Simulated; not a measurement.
**Decaying states in the gap of AlInCuAgS4**

Wanted: the relaxed cell of AlInCuAgS4, its band edges and its decay constants. It is built by putting Cu for part of the Ag in the AlInAg2S4 structure of space group I-4, with the volume rescaled by atomic radii. The parent structure comes from the Materials Project.

Main program and level: unnamed code; r2SCAN DFT, plane waves, PAW files, in the first sound run; inputs show where later runs differ.

The structure was built from a prototype and need not be the compound's stable phase.

## 1. Starting point

Symmetry: I-4, No. 82, tetragonal system. Conventional cell: a = 5.793 Å, b = 5.793 Å, c = 10.900 Å, α = 90.00°, β = 90.00°, γ = 90.00°. Al has 4 S at 2.26 Å nearest. In has 4 S at 2.48 Å nearest. Nearest to Ag lie 4 S at 2.57 Å. Cu has 4 S at 2.55 Å nearest. Nearest to S lie 1 Al at 2.26 Å and 1 In at 2.48 Å and 1 Cu at 2.55 Å and 1 Ag at 2.57 Å. It derives from AlInAg2S4. Cu for part of the Ag in the AlInAg2S4 structure of space group I-4. Farther neighbours and most contacts between anions are not listed.

## 2. Cell and atoms at rest

The substituted atoms don't fit the parent's cell, so cell and atoms relax together. A small smearing keeps the run stable in case the gap closes on the way.

input.yaml reads:

```yaml
crystal:
  lattice:
    - [-2.8967312081, 2.8967312081, 5.4502263819]
    - [2.8967312081, -2.8967312081, 5.4502263819]
    - [2.8967312081, 2.8967312081, -5.4502263819]
  atoms:
    - { symbol: Al, position: [0.25, 0.75, 0.5] }
    - { symbol: In, position: [0.0, 0.0, 0.0] }
    - { symbol: Ag, position: [0.75, 0.25, 0.5] }
    - { symbol: Cu, position: [0.5, 0.5, 0.0] }
    - { symbol: S, position: [0.134192, 0.089918, 0.49012] }
    - { symbol: S, position: [0.599798, 0.644072, 0.50988] }
    - { symbol: S, position: [0.355928, 0.865808, 0.955726] }
    - { symbol: S, position: [0.910082, 0.400202, 0.044274] }
kpoints:
  mp_grid: { grid: [6, 6, 6] }
scf:
  occupations: { method: gaussian, width: 0.03 }
hamiltonian:
  xc: r2scan
output:
  forces: true
  stress: true
relax:
  f_tol: 0.02
  max_steps: 60
  cell: {}
```

Started as:

```sh
$ dft run input.yaml --threads 2 --pin off --max-ram 4096MiB --backend cpu --events-out ev --progress --plain --runs-dir out
```

Numbers of over 12 decimals in the logs are rounded to 6 here.

Output:

```text
Engine: dft, x86_64-unknown-linux-gnu
Pseudopotentials: kind: paw
Pseudopotential: Al, paw, valence charge 3, recommended cutoff 500 eV (meta_gga), Al.paw
Pseudopotential: In, paw, valence charge 13, recommended cutoff 500 eV (meta_gga), In.paw
Pseudopotential: Ag, paw, valence charge 19, recommended cutoff 500 eV (meta_gga), Ag.paw
Pseudopotential: Cu, paw, valence charge 19, recommended cutoff 500 eV (meta_gga), Cu.paw
Pseudopotential: S, paw, valence charge 6, recommended cutoff 500 eV (meta_gga), S.paw
Functional definition: r2SCAN
  parameter k0 = 0.174
  parameter k1 = 0.065
  parameter a1 = 4.9479
  exchange = r2scan_x(k0 = k0, k1 = k1, a1 = a1)
  correlation = r2scan_c
Crystal: 8 atoms, lattice volume = 182.933 Å³
Basis set: ecut = 500 eV, 4691 PW (Γ), exchange–correlation on 200×200×200 points (64 copies of the dense FFT grid, shifted against one another)
Bands: 47, of which v1, the nominal top of the filled ones, is band 39 counted from 1 (38 counted from 0)
Symmetry: 4 space group operations
Space group: I-4 (ITA 82), of the structure as read, at distance tolerance 5.7e-5 Å
k-points: 36 of 216 (time reversal used)
Non-local potential: Al, projectors of the file, l = 0: 2, l = 1: 2, l = 2: 1
Non-local potential: In, projectors of the file, l = 0: 2, l = 1: 2, l = 2: 2, l = 3: 2
Non-local potential: Ag, projectors of the file, l = 0: 3, l = 1: 2, l = 2: 2, l = 3: 1
Non-local potential: Cu, projectors of the file, l = 0: 3, l = 1: 2, l = 2: 3, l = 3: 1
Non-local potential: S, projectors of the file, l = 0: 2, l = 1: 2, l = 2: 2
PAW form: soft (Blöchl's): semilocal exchange-correlation on the pseudo side does not see the compensation charge
PAW frozen core: Al, regenerated for the run's functional (the file was generated under x = pbe(κ = 0.804, μ = 0.219515), c = pbe(β = 0.066725))
PAW frozen core: In, regenerated for the run's functional (the file was generated under x = pbe(κ = 0.804, μ = 0.219515), c = pbe(β = 0.066725))
PAW frozen core: Ag, regenerated for the run's functional (the file was generated under x = pbe(κ = 0.804, μ = 0.219515), c = pbe(β = 0.066725))
PAW frozen core: Cu, regenerated for the run's functional (the file was generated under x = pbe(κ = 0.804, μ = 0.219515), c = pbe(β = 0.066725))
PAW frozen core: S, regenerated for the run's functional (the file was generated under x = pbe(κ = 0.804, μ = 0.219515), c = pbe(β = 0.066725))
PAW one-centre angular grid: Al, 302 points (default); XC on 160 Gauss nodes
PAW one-centre angular grid: In, 590 points (default); XC on 289 of its mesh's 2783 points in the sphere
PAW one-centre angular grid: Ag, 590 points (default); XC on 160 Gauss nodes
PAW one-centre angular grid: Cu, 590 points (default); XC on 160 Gauss nodes
PAW one-centre angular grid: S, 302 points (default); XC on 160 Gauss nodes
Initial density: superposition of atomic densities (neutral atoms: chi_scale 0, normalization atom), corrected by the library's trained network
Initial wavefunctions: pseudopotential atomic-orbital guess
Functional: x = r2scan, c = r2scan; τ floored in thin density (d = 2e-4 eV/Å³)
SCF iter   1: F=—  HF=-24016.318647 eV  |F-HF|=—  |Δ(HF+E_count)|=         —  Δρ=1.52e-2  dr2=2.88e-1  dr2_τ=3.77e-2  ethr=1.77e-3  ⟨swp⟩=7.1  Hψ=7068  notcnv=0  defer=9
preconditioner: auto → Resta (q_TF=auto, 2.367 Å⁻¹)  ε∞=5.1  [insulator: Δε(μ)=1.406 eV  Ē_g=10.640 eV  σ=0.030 eV  W_gap=1.00  n_scr=36 (ndim 8)  ℏωp=21.6 eV  f_vac=0.039  D(μ)=0.00/eV (n_scr^D=0)  ε∞_Penn≈5.1]
SCF iter   2: F=—  HF=-24016.368988 eV  |F-HF|=—  |Δ(HF+E_count)|=   5.03e-2  Δρ=1.02e-2  dr2=1.12e-1  dr2_τ=2.61e-3  ethr=3.69e-4  ⟨swp⟩=2.1  Hψ=3585  notcnv=0  defer=91
SCF iter   3: F=—  HF=-24016.335539 eV  |F-HF|=—  |Δ(HF+E_count)|=   3.34e-2  Δρ=4.42e-3  dr2=2.56e-2  dr2_τ=4.62e-4  ethr=1.43e-4  ⟨swp⟩=2.0  Hψ=3518  notcnv=0  defer=71
automatic band count: iteration 3 solves 46 bands in place of 47: the levels show a gap, and the empty bands left out lie too high to hold charge; the band table lists the bands solved (type scf.n_extra_bands for more)
SCF iter   4: F=—  HF=-24016.332133 eV  |F-HF|=—  |Δ(HF+E_count)|=   3.41e-3  Δρ=9.44e-4  dr2=1.50e-3  dr2_τ=6.57e-5  ethr=3.28e-5  ⟨swp⟩=2.0  Hψ=1957  notcnv=0  defer=35
automatic band count: iteration 4 solves 45 bands in place of 46: the levels show a gap, and the empty bands left out lie too high to hold charge; the band table lists the bands solved (type scf.n_extra_bands for more)
SCF iter   5: F=—  HF=-24016.332131 eV  |F-HF|=—  |Δ(HF+E_count)|=   1.83e-6  Δρ=4.64e-4  dr2=3.20e-4  dr2_τ=6.40e-6  ethr=1.92e-6  ⟨swp⟩=2.0  Hψ=2232  notcnv=0  defer=35
SCF iter   6: F=—  HF=-24016.332178 eV  |F-HF|=—  |Δ(HF+E_count)|=   4.66e-5  Δρ=1.07e-4  dr2=2.92e-5  dr2_τ=8.44e-7  ethr=4.10e-7  ⟨swp⟩=2.5  Hψ=2344  notcnv=0  defer=35
SCF iter   7: F=—  HF=-24016.332094 eV  |F-HF|=—  |Δ(HF+E_count)|=   8.40e-5  Δρ=6.05e-5  dr2=5.57e-6  dr2_τ=3.31e-8  ethr=3.74e-8  ⟨swp⟩=2.0  Hψ=2597  notcnv=0  defer=35
SCF iter   8: F=—  HF=-24016.332095 eV  |F-HF|=—  |Δ(HF+E_count)|=   1.03e-6  Δρ=1.12e-5  dr2=2.59e-7  dr2_τ=9.73e-9  ethr=7.14e-9  ⟨swp⟩=2.0  Hψ=2232  notcnv=0  defer=35
SCF iter   9: F=-24016.332095 eV  HF=-24016.332095 eV  |F-HF|=8.17e-9  |Δ(HF+E_count)|=   9.71e-8  Δρ=5.80e-6  dr2=5.22e-8  dr2_τ=3.82e-10  ethr=1.28e-10  ⟨swp⟩=4.4  Hψ=5736  notcnv=0
SCF 1 converged in 9 iterations: F = -24016.332095 eV  dr2 = 5.22e-8
  greatest PAW one-centre occupation: 1.002 electrons in one spin orbital (limit 2), on the Ag atom at site 2 (counted from 0), in its partial waves of l = 1
relax step   1: F+E_penalty+E_count = -24016.33209499 eV  Δ(F+E_penalty+E_count) = +0.000e0 eV  max|allowed force component| = 5.587e-1 eV/Å  Δτ_max = 0.0000 Å  P = -2.914 GPa  Ω = 182.933 Å³  (9 SCF iters, dr2 threshold 1.00e-7 eV, accepted)
Crystal: 8 atoms, lattice volume = 173.958 Å³
Basis set: ecut = 500 eV, 4435 PW (Γ), exchange–correlation on 200×200×200 points (64 copies of the dense FFT grid, shifted against one another)
Initial density: handed on by an earlier stage of this run
Initial wavefunctions: those handed on with the density
iter 1 solved again at ethr=1.95e-4 eV; its pass at ethr=3.10e-3 eV (dr2=1.52e-1 eV) is discarded
SCF iter   1: F=—  HF=-24016.626156 eV  |F-HF|=—  |Δ(HF+E_count)|=         —  Δρ=1.25e-2  dr2=1.56e-1  dr2_τ=2.55e-1  ethr=1.95e-4  ⟨swp⟩=1.6  Hψ=7889  notcnv=0
automatic band count: iteration 1 solves 44 bands in place of 47: the levels show a gap, and the empty bands left out lie too high to hold charge; the band table lists the bands solved (type scf.n_extra_bands for more)
[...]
preconditioner: auto → Resta (q_TF=auto, 2.403 Å⁻¹)  ε∞=5.9  [insulator: Δε(μ)=0.891 eV  Ē_g=10.166 eV  σ=0.030 eV  W_gap=1.00  n_scr=36 (ndim 8)  ℏωp=22.6 eV  f_vac=0.014  D(μ)=0.00/eV (n_scr^D=0)  ε∞_Penn≈5.9]
SCF iter   2: F=—  HF=-24016.846084 eV  |F-HF|=—  |Δ(HF+E_count)|=   1.25e-1  Δρ=1.25e-2  dr2=1.66e-1  dr2_τ=1.53e-3  ethr=2.94e-4  ⟨swp⟩=3.0  Hψ=3237  notcnv=0
SCF iter   3: F=—  HF=-24016.802392 eV  |F-HF|=—  |Δ(HF+E_count)|=   4.37e-2  Δρ=3.48e-3  dr2=1.33e-2  dr2_τ=2.00e-4  ethr=2.12e-4  ⟨swp⟩=2.0  Hψ=3409  notcnv=0  defer=35
SCF iter   4: F=—  HF=-24016.802170 eV  |F-HF|=—  |Δ(HF+E_count)|=   2.22e-4  Δρ=1.06e-3  dr2=1.44e-3  dr2_τ=5.79e-5  ethr=1.70e-5  ⟨swp⟩=2.9  Hψ=2464  notcnv=0  defer=35
SCF iter   5: F=—  HF=-24016.802556 eV  |F-HF|=—  |Δ(HF+E_count)|=   3.86e-4  Δρ=4.63e-4  dr2=4.10e-4  dr2_τ=8.03e-6  ethr=1.84e-6  ⟨swp⟩=2.3  Hψ=2413  notcnv=0  defer=35
SCF iter   6: F=—  HF=-24016.802519 eV  |F-HF|=—  |Δ(HF+E_count)|=   3.73e-5  Δρ=1.64e-4  dr2=4.54e-5  dr2_τ=2.10e-6  ethr=5.25e-7  ⟨swp⟩=2.0  Hψ=2279  notcnv=0  defer=35
SCF iter   7: F=—  HF=-24016.802518 eV  |F-HF|=—  |Δ(HF+E_count)|=   9.43e-7  Δρ=5.56e-5  dr2=4.07e-6  dr2_τ=5.81e-8  ethr=5.81e-8  ⟨swp⟩=2.2  Hψ=2290  notcnv=0  defer=35
SCF iter   8: F=—  HF=-24016.802520 eV  |F-HF|=—  |Δ(HF+E_count)|=   2.08e-6  Δρ=2.98e-5  dr2=1.11e-6  dr2_τ=1.24e-8  ethr=1.03e-9  ⟨swp⟩=4.6  Hψ=5746  notcnv=0
SCF iter   9: F=-24016.802520 eV  HF=-24016.802520 eV  |F-HF|=2.58e-8  |Δ(HF+E_count)|=   1.17e-7  Δρ=6.38e-6  dr2=8.26e-8  dr2_τ=1.67e-9  ethr=1.03e-9  ⟨swp⟩=4.0  Hψ=5328  notcnv=0
SCF 3 converged in 9 iterations: F = -24016.802520 eV  dr2 = 8.26e-8
relax step   3: F+E_penalty+E_count = -24016.80252001 eV  Δ(F+E_penalty+E_count) = -5.084e-2 eV  max|allowed force component| = 2.459e-1 eV/Å  Δτ_max = 0.1084 Å  P = +0.887 GPa  Ω = 167.189 Å³  energy of the carried Pulay correction = +3.132e-3 eV  (9 SCF iters, dr2 threshold 8.00e-7 eV, accepted)
[...]
relax step   4: F+E_penalty+E_count = -24016.83773355 eV  Δ(F+E_penalty+E_count) = -3.521e-2 eV  max|allowed force component| = 2.294e-2 eV/Å  Δτ_max = 0.0426 Å  P = -0.076 GPa  Ω = 169.865 Å³  energy of the carried Pulay correction = +2.580e-3 eV  (7 SCF iters, dr2 threshold 8.00e-7 eV, accepted)
[...]
relax step   5: F+E_penalty+E_count = -24016.83835421 eV  Δ(F+E_penalty+E_count) = -6.207e-4 eV  max|allowed force component| = 1.051e-2 eV/Å  Δτ_max = 0.0033 Å  P = +0.042 GPa  Ω = 169.550 Å³  energy of the carried Pulay correction = +2.644e-3 eV  (7 SCF iters, dr2 threshold 4.53e-8 eV, accepted)
[...]
relax step   6: F+E_penalty+E_count = -24016.83842682 eV  Δ(F+E_penalty+E_count) = -7.260e-5 eV  max|allowed force component| = 2.361e-3 eV/Å  Δτ_max = 0.0013 Å  P = -0.006 GPa  Ω = 169.663 Å³  energy of the carried Pulay correction = +2.621e-3 eV  (6 SCF iters, dr2 threshold 1.83e-8 eV, accepted)
Initial wavefunctions: pseudopotential atomic-orbital guess (no wavefunctions were taken with the density)
iter 1 solved again at ethr=3.04e-7 eV; its pass at ethr=3.10e-3 eV (dr2=2.37e-4 eV) is discarded
SCF iter   1: F=—  HF=-24016.836361 eV  |F-HF|=—  |Δ(HF+E_count)|=         —  Δρ=8.69e-5  dr2=2.15e-6  dr2_τ=1.10e-5  ethr=3.04e-7  ⟨swp⟩=3.0  Hψ=11775  notcnv=0
preconditioner: auto → Resta (q_TF=auto, 2.397 Å⁻¹)  ε∞=5.3  [insulator: Δε(μ)=1.120 eV  Ē_g=10.847 eV  σ=0.030 eV  W_gap=1.00  n_scr=36 (ndim 8)  ℏωp=22.4 eV  f_vac=0.022  D(μ)=0.00/eV (n_scr^D=0)  ε∞_Penn≈5.3]
SCF iter   2: F=—  HF=-24016.836324 eV  |F-HF|=—  |Δ(HF+E_count)|=   3.71e-5  Δρ=7.60e-5  dr2=4.54e-6  dr2_τ=5.27e-7  ethr=2.75e-9  ⟨swp⟩=2.0  Hψ=3096  notcnv=0
SCF iter   3: F=—  HF=-24016.836326 eV  |F-HF|=—  |Δ(HF+E_count)|=   2.03e-6  Δρ=6.01e-5  dr2=3.71e-6  dr2_τ=9.09e-8  ethr=2.75e-9  ⟨swp⟩=2.0  Hψ=3096  notcnv=0
SCF iter   4: F=—  HF=-24016.836325 eV  |F-HF|=—  |Δ(HF+E_count)|=   9.44e-7  Δρ=3.94e-6  dr2=1.29e-8  dr2_τ=2.47e-9  ethr=2.75e-9  ⟨swp⟩=2.0  Hψ=3096  notcnv=0
SCF iter   5: F=—  HF=-24016.836325 eV  |F-HF|=—  |Δ(HF+E_count)|=   1.96e-8  Δρ=3.24e-6  dr2=9.27e-9  dr2_τ=8.19e-10  ethr=1.65e-11  ⟨swp⟩=2.0  Hψ=3096  notcnv=0
SCF iter   6: F=—  HF=-24016.836325 eV  |F-HF|=—  |Δ(HF+E_count)|=   6.20e-9  Δρ=7.68e-7  dr2=5.62e-10  dr2_τ=1.16e-10  ethr=1.19e-11  ⟨swp⟩=2.0  Hψ=2422  notcnv=0
SCF iter   7: F=-24016.836325 eV  HF=-24016.836325 eV  |F-HF|=0.00e0  |Δ(HF+E_count)|=  2.33e-10  Δρ=1.72e-7  dr2=2.74e-11  dr2_τ=1.86e-12  ethr=1.00e-12  ⟨swp⟩=3.0  Hψ=7478  notcnv=0
SCF 7 converged in 7 iterations: F = -24016.836325 eV  dr2 = 2.74e-11
relax step   7: F+E_penalty+E_count = -24016.83632468 eV  Δ(F+E_penalty+E_count) = +2.102e-3 eV  max|allowed force component| = 2.384e-3 eV/Å  Δτ_max = 0.0000 Å  P = -0.018 GPa  Ω = 169.663 Å³  stress off target by 1.84e-2 GPa  SCF on the basis re-selected at this cell (its energy is not comparable with the rows above)  (7 SCF iters)
basis re-selected at this cell: Δ(F+E_penalty+E_count) = +2.102e-3 eV, ΔP = -0.012 GPa vs the last step (what re-selecting the basis moved, of the pressure what is left beyond the Pulay correction that the steps carried, after the strain that the cell walked since its last selection, with what the two solves' SCF thresholds leave and, on support functions, any second-order correction that the steps lacked; it is no m [...]
SCF converged after 7 iterations
Free energy (F): -24016.836325 eV
Harris-Foulkes:  -24016.836325 eV  (|F-HF|=0.00e0)
Internal energy: -24016.836325 eV  (E = F + TS)
E sigma→0 (E₀):  -24016.836325 eV
Fermi energy:    7.771911 eV
--- Per-component energies (eV) ---
  E_band       = -1011.979299
  E_kinetic    = 1524.111665
  E_local      = -11596.612041  (includes V_loc(G=0)·N_el)
  E_nonlocal   = 980.583374
  E_hartree    = 5102.049012
  E_xc         = -864.593588
  E_vxc        = -899.849957  (∫ρ·V_xc dr)
  E_paw        = -12709.449276  (= ΣΔE_a)
  E_vpaw       = -1278.058633  (= ΣTr[D̂ρ^β])
  E_aug_tail   = 0.000217  (compensation charges beyond the density's cutoff)
  E_vtau       = 53.747741  (kinetic-family band-sum trace: ∫τ·v_τ [+ j·A + Jᵃ·Aᵃ] dr)
  E_ewald      = -6452.581641
  E_core_change = -0.344048  (= ΣΔE_core)
  E_smearing   = -0.000000  (= −TS)
  E_closure    = 0.000000  (closes the sum)
  Σ components = -24016.836325   (vs F -24016.836325, Δ=0.00e0)
--- Forces (eV/Å), atoms counted from 1 ---
  atom   1  Al    -0.00000000    -0.00000000     0.00000000
  atom   2  In     0.00000000     0.00000000    -0.00000000
  atom   3  Ag    -0.00000000    -0.00000000     0.00000000
  atom   4  Cu     0.00000000    -0.00000000    -0.00000000
  atom   5  S      0.00167890    -0.00238356    -0.00131757
  atom   6  S     -0.00167890     0.00238356    -0.00131757
  atom   7  S      0.00238356     0.00167890     0.00131757
  atom   8  S     -0.00238356    -0.00167890     0.00131757
  max |Σ_I F_I| component: 5.77e-17 eV/Å
--- Stress (GPa, compression-positive) ---
       -0.017259       0.000010      -0.000000
       -0.000010      -0.017259       0.000000
       -0.000000       0.000000      -0.018419
  P = ⅓ Tr σ = -0.0176 GPa (-0.176 kbar)
--- Relaxed structure (6 steps of the walk, 6 accepted, 1 SCFs on fresh bases) ---
  F+E_penalty+E_count = -24016.83632468 eV   max|allowed force component| = 2.384e-3 eV/Å   (the final SCF, on the basis selected at the relaxed cell)
  cell:  # Å, volume = 169.6627 Å³
    - [-2.812956, 2.812956, 5.360440]
    - [2.812956, -2.812956, 5.360440]
    - [2.812956, 2.812956, -5.360440]
  atoms:
    - { symbol: Al, position: [0.250000, 0.750000, 0.500000] }
    - { symbol: In, position: [0, 0, 1.497138801769117e-19] }
    - { symbol: Ag, position: [0.750000, 0.250000, 0.500000] }
    - { symbol: Cu, position: [0.5, 0.5, 1.4971388017691715e-19] }
    - { symbol: S, position: [0.160158, 0.116914, 0.526342] }
    - { symbol: S, position: [0.590572, 0.633815, 0.473658] }
    - { symbol: S, position: [0.366185, 0.839842, 0.956757] }
    - { symbol: S, position: [0.883086, 0.409428, 0.043243] }
```

Wall time 2.6 min (2 threads of Intel Xeon Platinum 8488C (Sapphire Rapids), shared host); peak memory 1.2 GiB.

Relaxation path:

```tsv
step	energy less that of the first step (eV)	largest force component (eV/Å)	pressure (GPa)	volume (Å³)
1	0.0000	0.5587	-2.91	182.93
2	-0.4196	0.3234	-1.15	173.96
3	-0.4704	0.2459	0.89	167.19
4	-0.5056	0.0229	-0.08	169.86
5	-0.5063	0.0105	0.04	169.55
6	-0.5063	0.0024	-0.01	169.66
7*	-0.5042	0.0024	-0.02	169.66
```

Relaxation steps marked * repeat the geometry before them on a plane-wave basis chosen anew for their cell, so energy and pressure can jump there.

The run keeps the 4 symmetry operations that it works with, so distortions that break them were not tested.

```tsv
conventional cell, symmetrised	before	after	change
a (Å)	5.793	5.626	-2.9 %
b (Å)	5.793	5.626	-2.9 %
c (Å)	10.900	10.721	-1.6 %
volume (Å³/atom)	22.87	21.21	-7.3 %
```

The atoms that moved most (Å, as changes of fractional coordinates times the final cell):

```tsv
atom	dx	dy	dz	length
S8	0.099	-0.105	-0.090	0.170
S5	0.105	0.099	0.090	0.170
S7	-0.099	0.105	-0.090	0.170
S6	-0.105	-0.099	0.090	0.170
```

The relaxed structure:

```cif
data_structure
_symmetry_space_group_name_H-M 'P 1'
_symmetry_Int_Tables_number 1
_cell_length_a 6.6753
_cell_length_b 6.6753
_cell_length_c 6.6753
_cell_angle_alpha 130.154
_cell_angle_beta 130.154
_cell_angle_gamma 73.160
_cell_volume 169.66
loop_
_atom_site_label
_atom_site_type_symbol
_atom_site_fract_x
_atom_site_fract_y
_atom_site_fract_z
_atom_site_occupancy
Al1 Al 0.25000 0.75000 0.50000 1
In2 In 0.00000 0.00000 0.00000 1
Ag3 Ag 0.75000 0.25000 0.50000 1
Cu4 Cu 0.50000 0.50000 0.00000 1
S5 S 0.16016 0.11691 0.52634 1
S6 S 0.59057 0.63382 0.47366 1
S7 S 0.36618 0.83984 0.95676 1
S8 S 0.88309 0.40943 0.04324 1
```

This step gave:

```yaml
free_energy: -24016.8363 eV
fermi_energy: 7.772 eV
pressure: -0.01765 GPa
```

The largest force component on a free atom ends at 0.0024 eV/Å.

## 3. Band edges

The energy window and the wavevectors of the next steps follow from the band edges, so these are searched first, off the mesh as well.

input.yaml reads:

```yaml
crystal:
  lattice:
    - [-2.8129563165, 2.8129563165, 5.3604402179]
    - [2.8129563165, -2.8129563165, 5.3604402179]
    - [2.8129563165, 2.8129563165, -5.3604402179]
  atoms:
    - { symbol: Al, position: [0.25, 0.75, 0.5] }
    - { symbol: In, position: [0.0, 0.0, 0.0] }
    - { symbol: Ag, position: [0.75, 0.25, 0.5] }
    - { symbol: Cu, position: [0.5, 0.5, 0.0] }
    - { symbol: S, position: [0.1601575192, 0.1169141817, 0.5263424175] }
    - { symbol: S, position: [0.5905717642, 0.6338151017, 0.4736575825] }
    - { symbol: S, position: [0.3661848983, 0.8398424808, 0.9567566625] }
    - { symbol: S, position: [0.8830858183, 0.4094282358, 0.0432433375] }
kpoints:
  mp_grid: { grid: [6, 6, 6] }
  band_path: { path: [VBM, CBM], npoints: 30 }
scf:
  occupations: { method: fixed }
hamiltonian:
  xc: r2scan
output:
  eigenvalues: true
  write_potential: true
  write_density: true
  volumetric_format: npy
```

Output:

```text
[...]
Crystal: 8 atoms, lattice volume = 169.663 Å³
Basis set: ecut = 500 eV, 4315 PW (Γ), exchange–correlation on 200×200×200 points (64 copies of the dense FFT grid, shifted against one another)
Bands: 47, of which v1, the nominal top of the filled ones, is band 39 counted from 1 (38 counted from 0)
Symmetry: 4 space group operations
[...]
k-points: 36 of 216 (time reversal used)
[...]
SCF iter   1: F=—  HF=-24016.820986 eV  |F-HF|=—  |Δ(HF+E_count)|=         —  Δρ=1.69e-2  dr2=3.44e-1  dr2_τ=4.02e-2  ethr=1.77e-3  ⟨swp⟩=5.0  Hψ=5858  notcnv=0  defer=212
[...]
SCF iter   9: F=-24016.836325 eV  HF=-24016.836325 eV  |F-HF|=1.47e-8  |Δ(HF+E_count)|=   8.54e-8  Δρ=6.23e-6  dr2=5.57e-8  dr2_τ=4.19e-10  ethr=1.28e-10  ⟨swp⟩=11.2  Hψ=6057  notcnv=0
SCF 1 converged in 9 iterations: F = -24016.836325 eV  dr2 = 5.57e-8
[...]
NSCF: frozen V_eff on 36 k-points
[...]
SCF converged after 9 iterations
Free energy (F): -24016.836325 eV
[...]
Internal energy: -24016.836325 eV  (E = F + TS)
E sigma→0 (E₀):  -24016.836325 eV
Fermi energy:    7.211943 eV
[...]
--- Band table (eV; the first three rows and the last of 36) ---
  k-point 0: bands = [... 35 lower, 6.1318, 7.0812, 7.0812, 7.2119, 8.3320, 9.7597, 10.6913, 12.0184, ... 4 higher]
  k-point 1: bands = [... 35 lower, 6.2066, 6.5552, 7.0152, 7.0341, 9.1014, 10.2814, 11.2416, 11.8373, ... 4 higher]
  k-point 2: bands = [... 35 lower, 6.3288, 6.4598, 6.8299, 6.9300, 9.5498, 10.9834, 11.2349, 11.3766, ... 4 higher]
  k-point 35: bands = [... 35 lower, 5.9982, 6.5706, 6.6807, 6.6807, 9.6343, 10.1086, 10.1086, 10.4706, ... 4 higher]
```

The job ended after 53 s (2 threads; peak memory 1 GiB; 1.7 min of CPU time).

Numbers from this step:

```yaml
fermi_energy: 7.212 eV
gap_on_the_k_mesh: 1.120 eV
gap_on_path: 1.120 eV, by band count; negative where bands overlap
direct_gap_on_path: 1.120 eV
edge_places_on_path: 0, 0 1/A along the path
```

Levels at VBM (eV): -6.86, -5.67, -4.91, -4.79, -4.50, -4.50, -4.48, -4.03, -4.03, -3.68, -3.28, -3.28, -3.12, -2.76, -1.98, -1.81, -1.81, -1.44, -1.08, -0.13, -0.13, 0.00, 1.12, 2.55, 3.48, 4.81, 4.81, 5.71, 5.71, 5.72.

The searched edges give 1.12 eV, as on the mesh.

(Part 1 of 2 ends here.)

[Logs are printed without paths, hosts, clocks, repeated set-up lines and the standing remarks that a program may print on its own settings, such as how far it seeks lower states.]

[Hosts, paths, dates, database ids (printed as entryN), source tags and the programs' standing remarks are cut or masked in the printed files.]
